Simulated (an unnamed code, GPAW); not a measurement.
## 2H-MoSTe bilayer, 3R (AB): dipole along the normal against field, fitted and tested on a withheld row

System: 2H-MoSTe bilayer, 3R (AB), 2 Te, 2 Mo and 2 S in the cell. Cell as run: a = 3.327, b = 3.327, c = 27.752 Å, angles 90.0, 90.0, 120.0°, 6 atoms.

Method: unnamed-code plane waves; layer without images along its normal, relaxation of atoms and in-plane cell, with D3(BJ) dispersion; induced dipole against applied field (GPAW 26.7.0 and the unnamed code). Settings shared by all rows: cutoff 400 eV. The layer's cell and atoms come from the relaxation; spin-orbit coupling and temperature are left out.

Results; the value marked ? is withheld:

```tsv
field (V/Å)	dipole along the normal (e·Å)
-0.2	-0.2514
-0.1	-0.1884
-0.05	-0.1567
0	-0.1258
0.05	-0.0932
0.1	?
0.2	0.0028
0.3	0.0671
```

Q: Fit the rows given and predict the dipole along the normal at field = 0.1 V/Å.

**Law.** In a weak field the induced dipole is proportional to the field, so the points should lie on a straight line whose intercept is the permanent dipole. In symbols, p = c0 + c1 F, with dipole along the normal in e·Å.

**Fit.** Least squares on 7 rows: the means are 0.0285714 for F and -0.106514 for the value; the sums about the means are Sxx = 0.179286 and Sxy = 0.114288. So c1 = Sxy/Sxx = 0.637462 and c0 = -0.106514 − c1 × 0.0285714 = -0.124727.

```tsv
field (V/Å)	computed	fit	computed − fit
-0.2	-0.2514	-0.25222	0.00082
-0.1	-0.1884	-0.18847	0.00007
-0.05	-0.1567	-0.15660	-0.00010
0	-0.1258	-0.12473	-0.00107
0.05	-0.0932	-0.09285	-0.00035
0.2	0.0028	0.00277	0.00003
0.3	0.0671	0.06651	0.00059
```

The slope, 0.637 e Å²/V, is the response of the cell; times 14.40 eV Å it is a polarisability volume α of 9.18 Å³. Over the cell's area of 9.586 Å², 4πα/A = 12 Å, which in a slab model is d (1 − 1/ε).

**Prediction.** At field = 0.1 V/Å the law predicts -0.06098 e·Å. The computed value is -0.0613 e·Å, 0.00032 below the prediction (0.5 % of it). The row lies between fitted rows, so this is an interpolation. The miss is smaller than the rms residual of the fit, 0.00057.

Measured cost of this study's runs, whether or not they are used above (GPAW, whole script, PBE, TeMoS, 6 atoms, k-mesh 9×9, cutoff 400 eV): 8 runs, 37 s to 2 min each, on 1 thread of Intel Xeon 6975P-C (Granite Rapids), shared host.

[Logs are printed without paths, hosts, clocks, repeated set-up lines and the standing remarks that a program may print on its own settings, such as how far it seeks lower states.]

[Hosts, paths, dates, database ids (printed as entryN), source tags and the programs' standing remarks are cut or masked in the printed files.]
